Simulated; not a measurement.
# TaO2 monolayer (1T): a soft mode frozen in, part 3 of 3

Which phase does TaO2 monolayer (1T) fall into along its unstable mode, and how much energy does it gain?

DFT PBE, scalar-relativistic, plane waves, PAW.

So far. Step 5 (Energy along the mode, all amplitudes (two of the runs …): The lowest of the steps tried is at 0.08 Å, 7.79 meV/atom below the parent; the bottom of the well need not coincide with a step. Step 7 (The new phase in its own primitive cell): The largest force component left is 0.28 meV/Å, within the tolerances set.

### Step 8. Modes of the new phase, k-mesh 12×8×1

A relaxed structure may still be a saddle point, so its zone-centre modes are computed. No field response is asked, since the mesh shows no gap.

File input.yaml:

```yaml
crystal:
  lattice:
    - [3.0707655513, 0.0, 0.0]
    - [0.0, 5.328622352, 0.0]
    - [0.0, 0.0, 28.308]
  atoms:
    - { symbol: Ta, position: [0.5, 0.5215025697, 0.3527642714] }
    - { symbol: Ta, position: [0.0, -0.0215025697, 0.3537497882] }
    - { symbol: O, position: [0.0, 0.3323198645, 0.3871358565] }
    - { symbol: O, position: [0.5, 0.8606708508, 0.3952164912] }
    - { symbol: O, position: [0.5, 0.1676801355, 0.3193782031] }
    - { symbol: O, position: [1.0, 0.6393291492, 0.3112975684] }
  periodic: [true, true, false]
kpoints:
  mp_grid: { grid: [12, 8, 1] }
hamiltonian:
  xc: pbe
scf:
  occupations: { method: methfessel_paxton, width: 0.15 }
output:
  eigenvalues: true
phonons:
  method: dfpt
```

Launch:

```bash
$ dft run input.yaml --threads 8 --pin off --max-ram 14336MiB --backend cpu --events-out ev --progress --plain --runs-dir out
```

Numbers of over 12 decimals in the logs are rounded to 6 here.

The program printed:

```text
[...]
Crystal: 6 atoms, lattice volume = 463.202 Å³
Basis set: ecut = 420 eV, 9037 PW (Γ), exchange–correlation on 48×72×384 points (8 copies of the dense FFT grid, shifted against one another)
Bands: 31, of which v1, the nominal top of the filled ones, is band 25 counted from 1 (24 counted from 0)
Symmetry: 4 space group operations
k-points: 35 of 96 (irreducible under 2 space group operations, time reversal used)
[...]
SCF iter   1: F=—  HF=-22138.312246 eV  |F-HF|=—  |Δ(HF+E_count)|=         —  Δρ=3.42e-3  dr2=3.98e-2  ethr=1.77e-3  ⟨swp⟩=12.2  Hψ=8003  notcnv=0
[...]
SCF iter  10: F=-22138.309765 eV  HF=-22138.309765 eV  |F-HF|=7.13e-10  |Δ(HF+E_count)|=   1.43e-8  S|Δr|=    0.00e0  Δρ=5.72e-8  dr2=7.74e-12  ethr=1.00e-12  ⟨swp⟩=22.3  Hψ=11271  notcnv=0
SCF 1 converged in 10 iterations: F = -22138.309765 eV  dr2 = 7.74e-12
[...]
DFPT response loops at Γ: preconditioner auto → none (partly filled bands, converged f_vac=0.816); β = 0.50; Broyden in place of MSR1
SCF converged after 10 iterations
[...]
Free energy (F): -22138.309765 eV
[...]
Internal energy: -22138.308469 eV  (E = F + TS)
E sigma→0 (E₀):  -22138.309441 eV
Entropy (-TS):   -0.001296 eV (-0.216 meV/atom)
Fermi energy:    -5.340468 eV
[...]
--- Band table (eV; the first three rows and the last of 35) ---
  k-point 0: bands = [... 21 lower, -9.0614, -8.9217, -8.7931, -5.0993, -4.8082, -4.2038, -3.3240, -2.8564, ... 2 higher]
  k-point 1: bands = [... 21 lower, -9.0279, -8.9221, -8.8120, -5.1272, -4.7876, -4.1867, -3.4763, -2.7798, ... 2 higher]
  k-point 2: bands = [... 21 lower, -9.1197, -8.8607, -8.7038, -5.1732, -4.7442, -4.1641, -3.7319, -2.5635, ... 2 higher]
  k-point 34: bands = [... 21 lower, -9.7106, -9.1084, -9.1084, -5.5298, -5.5298, -2.7625, -2.7625, -2.0060, ... 2 higher]
--- Phonons (Γ-DFPT): 18 representative perturbations + reference, on 35 of 96 k-points (Σ response iterations 98) ---
  ASR residual: 3.439e-5 → 0.000e0 eV/Å²; symmetrization residual: 1.637e-5 eV/Å²
[...]
ASR residual per site (eV/Å²): 2.67e-5 2.87e-5 3.44e-5 2.09e-5 2.89e-5 2.14e-5
  Γ frequencies (cm⁻¹): 0.00 0.00 0.00 85.06 90.88 213.37 316.39 322.08 357.75 374.09 404.22 427.46 445.63 475.97 490.99 520.82 565.12 595.48
  non-analytic LO–TO correction: not included (Born effective charges unavailable; polar crystals: no LO–TO splitting at Γ)
```

Elapsed: 2.8 min, on 8 threads of Arm Neoverse V2, shared host; peak memory 2.3 GiB; 20 min of CPU time.

Numbers from this step:

| Property | Result |
| --- | --- |
| sum-rule residual before enforcement | 3.44e-5 eV/Å² |
| point group | 2/m |
| highest optical mode at the zone centre (no LO-TO term) | 595.5 cm⁻¹ |
| lowest optical zone-centre mode | 85.06 cm⁻¹ |

Patterns of degenerate modes are one choice out of their space. The modes at Γ (shares of kinetic energy by element, %):

| mode | frequency (cm⁻¹) | symmetry | Ta % | O % |
| --- | --- | --- | --- | --- |
| 1 | 0.0 | acoustic | 85 | 15 |
| 2 | 0.0 | acoustic | 85 | 15 |
| 3 | 0.0 | acoustic | 85 | 15 |
| 4 | 85.1 | Ag | 95 | 5 |
| 5 | 90.9 | Bg | 94 | 6 |
| 6 | 213.4 | Ag | 87 | 13 |
| 7 | 316.4 | Au | 13 | 87 |
| 8 | 322.1 | Bu | 14 | 86 |
| 9 | 357.8 | Bg | 2 | 98 |
| 10 | 374.1 | Ag | 3 | 97 |
| 11 | 404.2 | Bu | 2 | 98 |
| 12 | 427.5 | Bg | 4 | 96 |
| 13 | 445.6 | Au | 2 | 98 |
| 14 | 476.0 | Ag | 5 | 95 |
| 15 | 491.0 | Ag | 10 | 90 |
| 16 | 520.8 | Bu | 1 | 99 |
| 17 | 565.1 | Bu | 13 | 87 |
| 18 | 595.5 | Ag | 1 | 99 |

Displacements in mode 4 (85.1 cm⁻¹), the largest set to 1:
```
Ta1  0.00 -0.02  1.00
Ta2  0.00  0.02 -1.00
O3   0.00 -0.28  0.31
O4   0.00  0.46 -0.44
O5   0.00  0.28 -0.31
O6   0.00 -0.46  0.44
```

Displacements in mode 14 (476.0 cm⁻¹), the largest set to 1:
```
Ta1  0.00  0.08 -0.02
Ta2  0.00 -0.08  0.02
O3   0.00  0.66  1.00
O4   0.00  0.00 -0.20
O5   0.00 -0.66 -1.00
O6   0.00  0.00  0.20
```

Before it was imposed, the acoustic sum rule was missed by 3.4e-5 eV/Å². Small misses are needed for a sound result but don't prove that mesh and cutoff are converged. The lowest optical mode is real, 85.1 cm⁻¹.

### Step 9. The phases reached

The phases reached along the modes that were followed are set side by side.

Energies are those of the first relaxation, on the mesh of the frozen mode; space group, volume and gap are those of the last relaxation. Phases, by row:

| mode frozen in | space group | energy from parent (meV/atom) | volume (Å³/atom) | gap on mesh (eV) | lowest zone-centre optical mode (cm⁻¹) | largest shift (Å) |
| --- | --- | --- | --- | --- | --- | --- |
| parent | P-3m1 | 0 | 75.67 | 0 | – | – |
| q = (0, 0.333, 0), 319i cm⁻¹ | C2/m | -44.84 | 75.96 | 0 | -240.6 | 0.199 |
| q = (0, -0.5, 0), 190i cm⁻¹ | P2_1/m | -24.68 | 77.2 | 0 | 85.1 | 0.161 |

### Step 10. What came out

```
unstable mode of the parent                                                      : q = (0, -0.5, 0), 190i cm⁻¹
depth at the lowest point sampled                                                : 7.79 meV/atom
largest atomic shift at that point                                               : 0.08 Å
space group reached (within 0.01 Å)                                              : P2_1/m
energy gained over the parent (first relaxation, on the mesh of the frozen mode) : 24.7 meV/atom
area per atom, phase reached                                                     : 2.73 Å²
lowest optical zone-centre mode, phase reached                                   : 85.1 cm⁻¹
highest optical mode at the zone centre (no LO-TO term), phase reached           : 595 cm⁻¹
```

In words: Along this mode the structure falls into P2_1/m, 24.7 meV/atom below the parent. At the parent's cell the well is 7.791 meV/atom deep on the steps tried, with its lowest point at a shift of 0.08 Å. Relaxing atoms and cell changes the gain by +16.88 meV/atom against the lowest step (energies at zero smearing). Most of the total comes from this relaxation. The new phase has no imaginary mode at the zone centre of its cell; other wavevectors were not checked. Of the 2 patterns followed to their end from this parent, this one ends 20.2 meV/atom above the lowest, C2/m. Each path keeps the symmetry of its pattern, so a lower phase may lie along a pattern not tried. With no gap, or one that is small against the smearing, the frequencies hang on the k mesh and the smearing, most of all near Kohn anomalies. The phonon runs are without spin polarisation, although the cell has an odd electron count. In a sheet or slab the interpolated bending branch near Γ is rough, since the rotational sum rule isn't imposed. Spin-orbit coupling is left out, which can matter for the heavy elements here. A phonon run warned that its eigensolver left some bands unconverged in a pass. The starting cell was built on a prototype and not taken from a measurement.

[Logs are printed without paths, hosts, clocks, repeated set-up lines and the standing remarks that a program may print on its own settings, such as how far it seeks lower states.]

[Hosts, paths, dates, database ids (printed as entryN), source tags and the programs' standing remarks are cut or masked in the printed files.]
